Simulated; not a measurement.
# Cd/SiC/Cd: the effect of an inserted layer, part 2 of 3

The clean Cd/SiC/Cd junction against two with a changed interface. Both electrodes are Cd hcp(0001); the barrier is SiC wurtzite(0001) (whole bilayers). In the first transport cell, after relaxation, the nearest pair of electrode and barrier is Cd–C at 2.26 Å, along the normal, at the lower face and Cd–Si at 3.14 Å, at a slant, at the upper one. Added layers are forced onto the same net, whatever their own spacing. All share a net of side 3.03 Å, which strains the lower electrode by +0.0 % and the barrier by -1.9 %, against typed lattice constants near PBE's. The first steps treat the bulk electrodes alone.

PBE DFT, plane waves, PAW files (the session's first sound run).

So far, transmission at the Fermi level (a spin, zone mean): step 4 (the open system: T(E), inserted clean, atomic planes in the barrier 8) 0.00853; step 5 (conductance on a fine mesh, inserted clean, atomic planes in the barrier 8) 0.00838.

### Step 6. Relaxing the interfaces, 18 atoms, inserted 2 monolayer of Hf at the left face

This step: PBE DFT, plane waves, PAW files.

System of this step: Cd/2 monolayer of Hf/SiC/Cd. The cell holds 18 atoms: 8 Cd, 2 Hf, 4 C and 4 Si. Cell: a = 3.030 Å, b = 3.030 Å, c = 51.171 Å, α = 90.0°, β = 90.0°, γ = 120.0°. Vacuum lies along c.

The new interface needs a relaxation of its own, since bond lengths at the faces set the dipole and the overlap. A short slab in vacuum serves: only the barrier and the layers next to it are taken over, and later cells can add or drop layers in the barrier's middle. The dipole correction removes the field that unlike faces would set up across the vacuum.

File input.yaml:

```yaml
crystal:
  lattice:
    - [3.03, 0.0, 0.0]
    - [-1.515, 2.6240569735, 0.0]
    - [0.0, 0.0, 51.1710569682]
  atoms:
    - { symbol: Cd, position: [0.0, 0.0, 0.1563383771] }
    - { symbol: Cd, position: [0.33333333, 0.66666667, 0.2120339239] }
    - { symbol: Cd, position: [0.0, 0.0, 0.2677294708] }
    - { symbol: Cd, position: [0.33333333, 0.66666667, 0.3234250176] }
    - { symbol: Hf, position: [0.66666667, 0.33333333, 0.3767196244] }
    - { symbol: Hf, position: [0.0, 0.0, 0.4259662132] }
    - { symbol: C, position: [0.0, 0.0, 0.4759944938] }
    - { symbol: Si, position: [0.33333333, 0.66666667, 0.4883469112] }
    - { symbol: C, position: [0.33333333, 0.66666667, 0.5262075725] }
    - { symbol: Si, position: [0.0, 0.0, 0.5385599899] }
    - { symbol: C, position: [0.0, 0.0, 0.5764206512] }
    - { symbol: Si, position: [0.33333333, 0.66666667, 0.5887730686] }
    - { symbol: C, position: [0.33333333, 0.66666667, 0.6266337299] }
    - { symbol: Si, position: [0.0, 0.0, 0.6389861473] }
    - { symbol: Cd, position: [0.33333333, 0.66666667, 0.6765749824] }
    - { symbol: Cd, position: [0.0, 0.0, 0.7322705292] }
    - { symbol: Cd, position: [0.33333333, 0.66666667, 0.7879660761] }
    - { symbol: Cd, position: [0.0, 0.0, 0.8436616229] }
kpoints:
  mp_grid: { grid: [8, 8, 1] }
scf:
  occupations: { method: fermi_dirac, width: 0.1 }
  max_iter: 150
hamiltonian:
  xc: pbe
efield:
  axis: 3
  dipole_correction: true
relax:
  f_tol: 0.04
  max_steps: 60
output:
  forces: true
```

Command:

```sh
> dft run input.yaml --threads 4 --pin off --max-ram 10240MiB --backend cpu --events-out ev --progress --plain --runs-dir out
```

The job ended after 2.4 min (4 threads of Intel Xeon at 2.50GHz (Skylake/Cascade Lake), shared host; peak memory 1.6 GiB).

The steps of the relaxation:

```
step  energy less that of the first step (eV)  largest force component (eV/Å)
   1                                   0.0000                          3.2498
   2                                  -0.9235                          1.3712
   3                                  -1.2136                          0.8605
   4                                  -1.2923                          0.1583
   5                                  -1.2989                          0.2539
   6                                  -1.3046                          0.0521
   7                                  -1.3054                          0.0058
```

The run keeps the 6 symmetry operations that it works with, so distortions that break them were not tested.

The atoms that moved most (Å):

```
atom     dx     dy      dz  length
 Cd2  0.000  0.000   0.420   0.420
Cd15  0.000  0.000   0.403   0.403
 Cd1  0.000  0.000   0.391   0.391
 C13  0.000  0.000  -0.280   0.280
Si12  0.000  0.000  -0.278   0.278
Si14  0.000  0.000  -0.270   0.270
 C11  0.000  0.000  -0.265   0.265
Cd16  0.000  0.000   0.261   0.261
```

Numbers from this step:

```yaml
free_energy: -101024.5435 eV
fermi_energy: 9.584 eV
```

The largest force component on a free atom ends at 0.0058 eV/Å. At one or more of this run's solves the program warned of density in the dipole ramp over its bound, where dipole, forces and levels can be off.

### Step 7. The open system: T(E), inserted 2 monolayer of Hf at the left face, gap between the electrodes 18.48 Å

This step: PBE DFT, plane waves, PAW files; ballistic transmission by layer matching between semi-infinite leads.

System of this step: Cd/2 monolayer of Hf/SiC/Cd. The cell holds 32 atoms: 22 Cd, 2 Hf, 4 C and 4 Si. Cell: a = 3.030 Å, b = 3.030 Å, c = 90.753 Å, α = 90.0°, β = 90.0°, γ = 120.0°. Regions: left electrode, 11 atoms (11 Cd); barrier, 10 atoms (2 Hf, 4 C and 4 Si); right electrode, 11 atoms (11 Cd). Vacuum lies along c.

A wide window again for the changed junction, to set beside the clean one.

File input.yaml:

```yaml
crystal:
  lattice:
    - [3.03, 0.0, 0.0]
    - [-1.515, 2.6240569735, 0.0]
    - [0.0, 0.0, 90.7527510564]
  atoms:
    - { symbol: Cd, position: [0.33333333, 0.66666667, 0.077132648] }
    - { symbol: Cd, position: [0.0, 0.0, 0.1095419173] }
    - { symbol: Cd, position: [0.33333333, 0.66666667, 0.1419511866] }
    - { symbol: Cd, position: [0.0, 0.0, 0.1743604559] }
    - { symbol: Cd, position: [0.33333333, 0.66666667, 0.2067697252] }
    - { symbol: Cd, position: [0.0, 0.0, 0.2391789945] }
    - { symbol: Cd, position: [0.33333333, 0.66666667, 0.2715882639] }
    - { symbol: Cd, position: [0.0, 0.0, 0.3039975332] }
[... 20 atom lines left out ...]
    - { symbol: Cd, position: [0.0, 0.0, 0.8256395441] }
    - { symbol: Cd, position: [0.33333333, 0.66666667, 0.8580488134] }
    - { symbol: Cd, position: [0.0, 0.0, 0.8904580827] }
    - { symbol: Cd, position: [0.33333333, 0.66666667, 0.922867352] }
kpoints:
  mp_grid: { grid: [12, 12, 1] }
scf:
  occupations: { method: fermi_dirac, width: 0.1 }
  max_iter: 150
hamiltonian:
  xc: pbe
output:
  transmission:
    kmesh: [12, 12]
    e_range: [-2, 3]
    de: 0.1
    leads: [[4, 6], [26, 28]]
  dos: { projected: true, e_range: [-6, 5], de: 0.05 }
  write_potential: true
  write_density: true
  volumetric_format: npy
  elf: true
```

It took 7.8 min on 4 threads; peak memory 7 GiB.

Numbers from this step:

| Property | Result |
| --- | --- |
| free energy | -216587.0409 eV |
| Fermi energy | 11.52 eV |
| transmission at the Fermi level (a spin, zone mean) | 0.01090 |
| channels of the lower lead | 0.6319 |
| channels of the upper lead | 0.6319 |
| potential step in the lower lead | 64.9 meV |
| potential step in the upper lead | 37.9 meV |

One spin. Transmission, zone mean against energy, zero at the Fermi level:

| energy (eV) | transmission, zone mean |
| --- | --- |
| -2.00 | 0.0671 |
| -1.90 | 0.0669 |
| -1.70 | 0.0989 |
| -1.60 | 0.0706 |
| -1.50 | 0.0503 |
| -1.40 | 0.0745 |
| -1.30 | 0.0551 |
| -1.20 | 0.0582 |
| -1.10 | 0.0396 |
| -0.90 | 0.0179 |
| -0.80 | 0.0158 |
| -0.60 | 0.00604 |
| -0.50 | 0.00474 |
| -0.40 | 0.00366 |
| -0.20 | 0.00669 |
| -0.10 | 0.0299 |
| 0.00 | 0.0109 |
| 0.20 | 0.00264 |
| 0.30 | 0.00582 |
| 0.40 | 0.00980 |
| 0.60 | 0.0114 |
| 0.70 | 0.0109 |
| 0.80 | 0.00710 |
| 1.00 | 0.0109 |
| 1.10 | 0.0125 |
| 1.20 | 0.0178 |
| 1.40 | 0.0300 |
| 1.50 | 0.0793 |
| 1.60 | 0.0109 |
| 1.80 | 0.0177 |
| 1.90 | 0.0130 |
| 2.10 | 0.00546 |
| 2.20 | 0.00517 |
| 2.30 | 0.0167 |
| 2.50 | 0.0404 |
| 2.60 | 0.0726 |
| 2.70 | 0.0129 |
| 2.90 | 0.125 |
| 3.00 | 0.0892 |

One spin. Open channels, zone mean, lower lead = upper lead against energy, zero at the Fermi level:

```
energy (eV)  open channels, zone mean, lower lead = upper lead
      -2.00                                              0.694
      -1.80                                              0.694
      -1.50                                              0.715
      -1.30                                              0.715
      -1.00                                              0.799
      -0.80                                              0.757
      -0.60                                              0.590
      -0.30                                              0.549
      -0.10                                              0.611
       0.00                                              0.632
       0.10                                              0.660
       0.40                                               1.03
       0.60                                              0.757
       0.90                                              0.965
       1.10                                               1.10
       1.30                                               1.13
       1.60                                               1.11
       1.80                                               1.19
       2.00                                               1.24
       2.30                                               1.15
       2.50                                               1.36
       2.80                                               1.01
       3.00                                               1.24
```

Transmission over k1 and k2. At 0.0000 eV from the Fermi level.

Values, 12 rows by 12 columns:
```
0.0000 0.0000 0.0000 0.0000 0.0000 0.0000 0.0000 0.0000 0.0000 0.0957 0.0957 0.0000
0.0006 0.0000 0.0000 0.0010 0.0002 0.0010 0.0000 0.0000 0.0006 0.0957 0.0000 0.0957
0.0002 0.0000 0.0010 0.0013 0.0217 0.0217 0.0013 0.0010 0.0000 0.0002 0.0957 0.0957
0.0006 0.0000 0.0002 0.0217 0.0070 0.0085 0.0070 0.0217 0.0002 0.0000 0.0006 0.0000
0.0000 0.0000 0.0010 0.0217 0.0085 0.0000 0.0000 0.0085 0.0217 0.0010 0.0000 0.0000
0.0132 0.0000 0.0000 0.0013 0.0070 0.0000 0.0004 0.0000 0.0070 0.0013 0.0000 0.0000
0.0000 0.0000 0.0000 0.0010 0.0217 0.0085 0.0000 0.0000 0.0085 0.0217 0.0010 0.0000
0.0006 0.0000 0.0006 0.0000 0.0002 0.0217 0.0070 0.0085 0.0070 0.0217 0.0002 0.0000
0.0002 0.0957 0.0957 0.0002 0.0000 0.0010 0.0013 0.0217 0.0217 0.0013 0.0010 0.0000
0.0006 0.0957 0.0000 0.0957 0.0006 0.0000 0.0000 0.0010 0.0002 0.0010 0.0000 0.0000
0.0000 0.0000 0.0957 0.0957 0.0000 0.0000 0.0000 0.0000 0.0000 0.0000 0.0000 0.0000
0.0132 0.0000 0.0006 0.0002 0.0006 0.0000 0.0132 0.0000 0.0006 0.0002 0.0006 0.0000
```
Columns: k1 (b1) from -0.5 to 0.417; rows upwards: k2 (b2) from -0.5 to 0.417.

Open channels of the lower lead over k1 and k2. At 0.0000 eV from the Fermi level.

Ten even steps from '_' (0.00) to '@' (2.00):
```
__________________++++__
++____++++++____++++__++
++__++++++++++++__++++++
++__++++++++++++++__++__
____++++++++++++++++____
@@____++++++++++++++____
______++++++++++++++++__
++__++__++++++++++++++__
++++++++__++++++++++++__
++++__++++____++++++____
____++++________________
@@__++++++__@@__++++++__
```
Columns: k1 (b1) from -0.5 to 0.417; rows upwards: k2 (b2) from -0.5 to 0.417.

Projected DOS an atom over height of the atomic layer and energy from the Fermi level. Layers: Cd Cd Cd Cd Cd Cd Cd Cd Cd Cd Cd Hf Hf C Si C Si C Si C Si Cd Cd Cd Cd Cd Cd Cd Cd Cd Cd Cd; projections on atoms miss part of the total, and the computed bands can run out at the top of the range; a column is the mean of 2 neighbouring layers, the last of those left over.

Ten even steps from '_' (0.02 states/eV) to '@' (1.03 states/eV), each cell a mean:
```
__________==++::::::..__________
__________++++::::::..__________
__________====::::::..__________
__________++++..::::..__________
__________++==__..::..__________
__________++--______..__________
__________==--______..__________
..........====______..__........
..........**%%______............
..........##**______==::........
__________##==______::__________
..........**++______..____......
..........==##::..__............
..........==@@==::..............
::::::::..++%%==--::..::......::
::::::::::==**====--::::::::::::
::::::::::==++++++==::::::::::::
::::::::::--====++==::::::::::::
::::::::..::----====::::::..::::
::::::::....------==::..::::..::
........::..::------::..........
............::::----::..........
```
Columns: height of the atomic layer (Å) from 8.47 to 82.3 (not evenly spaced); rows upwards: energy from the Fermi level (eV) from -6 to 5.05.

Electrostatic potential energy in the ca plane at fractional y = 0.000, with atoms of Cd and Hf and C and Si within 0.2 Å of it. With pseudopotentials it is smooth inside the atoms' cores, unlike the true potential.

Values in eV, 5 rows by 16 columns, each cell a mean:
```
 11  11  13  12  10  10 -19 -20  -1 -18  12  -2 -33  -2 -21  11
 11   3  10   6   1  11   2   1  12   6  10  10   4  11   6   8
 11  -3   8   3  -5  11  10   9  13   4   7  11  11  12   4   5
 11   6  11   8   4  11  -5  -7  10   3  11   7  -6   9   3  10
 11  12  13  13  12  10 -21 -22  -6 -27  12  -6 -39  -7 -31  11
```
Columns run along c (16.0 Å, from fractional 0.38 to 0.56 of the cell; values clipped at the 3rd and 97th percentile), rows up along a (3.0 Å). Atoms in or near the plane, at fractional coordinates: Hf at (0.46, 0.00), C at (0.48, 0.00), Si at (0.52, 0.00), C at (0.54, 0.00).

ELF in the ca plane at fractional y = 0.000, with atoms of Cd and Hf and C and Si within 0.2 Å of it. It is the smooth field of the valence electrons, not physical close to the nuclei.

Ten even steps from '0' (0.07) to '9' (0.89), each cell a mean:
```
11223445554226999548626740022113996367300221
11122111223202676227889841147743678898401477
21122012201321121013678632368873135787323688
22121024310343221101234323567762001343235677
22122023311332111002356433467863013565334678
11122111112211353015789841258863357898312588
11222233334215898338868840035423897688400354
22223466765227989648504740011124994036300111
```
Columns run along c (16.0 Å, from fractional 0.40 to 0.57 of the cell), rows up along a (3.0 Å). Atoms in or near the plane, at fractional coordinates: Hf at (0.46, 0.00), C at (0.48, 0.00), Si at (0.52, 0.00), C at (0.54, 0.00), Si at (0.57, 0.00).

Valence density in the ca plane at fractional y = 0.000, with atoms of Cd and Hf and C and Si within 0.2 Å of it. It is the smooth field of the valence electrons, not physical close to the nuclei.

Ten steps, logarithmic in the rise over the least value, from '0' (0 e/Å³) to '9' (31 e/Å³), each cell a mean:
```
00000000000015898422333210001001223332000010
00000001100002565211232100011111112321000011
21000012210000121000111100011110001111000111
32100023310000000000011000011110000111000111
22100023210000010000011100011110000111000111
11000011100001343101122100011110011221000111
00000000000014786312333200001101123332000011
00000000000026898522343210000001233432000000
```
Columns run along c (16.0 Å, from fractional 0.40 to 0.57 of the cell), rows up along a (3.0 Å). Atoms in or near the plane, at fractional coordinates: Hf at (0.46, 0.00), C at (0.48, 0.00), Si at (0.52, 0.00), C at (0.54, 0.00), Si at (0.57, 0.00).

At the Fermi level the transmission is 0.011, as a zone mean for one spin on this coarse mesh. In the worse lead the potential repeats within 65 meV, which the program flags as too much for a lead, so G carries that doubt.

### Step 8. Conductance, inserted 2 monolayer of Hf at the left face, gap between the electrodes 18.48 Å

The conductance of the changed junction, on the mesh and energies of the first conductance run.

input.yaml, as its differences from that of step 7:

```diff
@@ -47,10 +47,5 @@
   transmission:
-    kmesh: [12, 12]
-    e_range: [-2, 3]
-    de: 0.1
+    kmesh: [30, 30]
+    e_range: [-0.26, 0.27]
+    de: 0.0375
     leads: [[4, 6], [26, 28]]
-  dos: { projected: true, e_range: [-6, 5], de: 0.05 }
-  write_potential: true
-  write_density: true
-  volumetric_format: npy
-  elf: true
```

It took 8.7 min on 4 threads; peak memory 5.9 GiB; 32 min of CPU time.

This step gave:

| Item | Value |
| --- | --- |
| transmission at the Fermi level (a spin, zone mean) | 0.004702 |
| channels of the lower lead | 0.6078 |
| channels of the upper lead | 0.6078 |
| ballistic conductance of the lower lead | 6.03e14 S/m² |
| junction conductance | 7.32e12 S/m² |
| error estimates by source, in the log's order | 4.1, 1.3, 15.3, 204.8, 173.7 % |
| resistance-area product beyond the leads | 0.1350 Ω um² |

One spin. Table of transmission, zone mean by energy, zero at the Fermi level:

```
energy (eV)  transmission, zone mean
     -0.260                  0.00549
     -0.223                  0.00652
     -0.185                   0.0186
     -0.147                   0.0280
     -0.110                   0.0276
     -0.072                   0.0152
     -0.035                   0.0114
      0.003                  0.00470
      0.040                  0.00373
      0.077                  0.00340
      0.115                  0.00342
      0.152                  0.00413
      0.190                  0.00406
      0.228                  0.00343
      0.265                  0.00645
```

One spin. Table of open channels, zone mean, lower lead = upper lead by energy, zero at the Fermi level:

```csv
energy (eV),"open channels, zone mean, lower lead = upper lead"
-0.260,0.641
-0.223,0.628
-0.185,0.628
-0.147,0.628
-0.110,0.621
-0.072,0.594
-0.035,0.621
0.003,0.608
0.040,0.626
0.077,0.639
0.115,0.632
0.152,0.639
0.190,0.692
0.228,0.732
0.265,0.732
```

Transmission over k1 and k2. At 0.0025 eV from the Fermi level.

Values in units of 1e-2, 12 rows by 16 columns, each cell a mean:
```
0.2 0.0 0.1 0.0 0.0 0.0 0.1 0.0 0.2 0.2 0.0 0.2 1.0 1.1 0.0 0.2
0.2 0.0 0.0 0.0 0.1 0.2 0.2 0.0 0.0 0.1 0.1 0.3 2.8 1.0 1.9 0.3
0.0 0.0 0.0 0.1 0.3 1.7 2.1 0.4 0.1 0.0 0.0 0.0 0.4 1.8 2.4 0.5
0.0 0.0 0.1 1.1 0.9 1.0 2.1 1.0 0.5 1.1 0.9 0.0 0.0 0.2 0.1 0.2
0.2 0.0 0.2 1.2 2.9 1.1 0.1 0.1 0.2 1.8 2.4 1.0 0.0 0.1 0.1 0.1
0.5 0.0 0.0 0.1 0.5 0.7 0.1 0.0 0.0 0.1 0.7 0.5 0.1 0.0 0.0 0.3
0.5 0.0 0.0 0.0 0.2 1.2 1.3 0.1 0.0 0.0 0.3 1.5 0.9 0.1 0.0 0.0
0.1 0.0 0.2 0.0 0.1 1.2 2.7 1.0 0.4 0.4 0.5 1.9 2.2 0.9 0.0 0.1
0.0 0.9 1.3 0.4 0.0 0.1 0.5 0.3 0.4 2.2 2.4 0.6 0.3 0.4 0.0 0.0
0.0 2.0 1.4 1.3 0.9 0.0 0.0 0.0 0.0 0.5 1.3 0.8 0.1 0.0 0.0 0.0
0.1 0.1 2.0 2.0 1.5 0.0 0.2 0.0 0.0 0.0 0.0 0.0 0.0 0.0 0.0 0.1
0.8 0.0 0.2 0.2 0.3 0.0 0.1 0.6 0.5 0.1 0.1 0.0 0.0 0.1 0.1 0.2
```
Columns: k1 (b1) from -0.5 to 0.467; rows upwards: k2 (b2) from -0.5 to 0.467.

G = 7.3e12 S/m² (1/G = 0.137 Ω µm²), 0.89 times the clean junction, a change inside the error estimates. The largest error estimate is 205 %, from the leads' potential steps. In the worse lead the potential repeats within 65 meV, which the program flags as too much for a lead, so G carries that doubt.

(Continued in part 3 of 3.)

[Logs are printed without paths, hosts, clocks, repeated set-up lines and the standing remarks that a program may print on its own settings, such as how far it seeks lower states.]

[Hosts, paths, dates, database ids (printed as entryN), source tags and the programs' standing remarks are cut or masked in the printed files.]
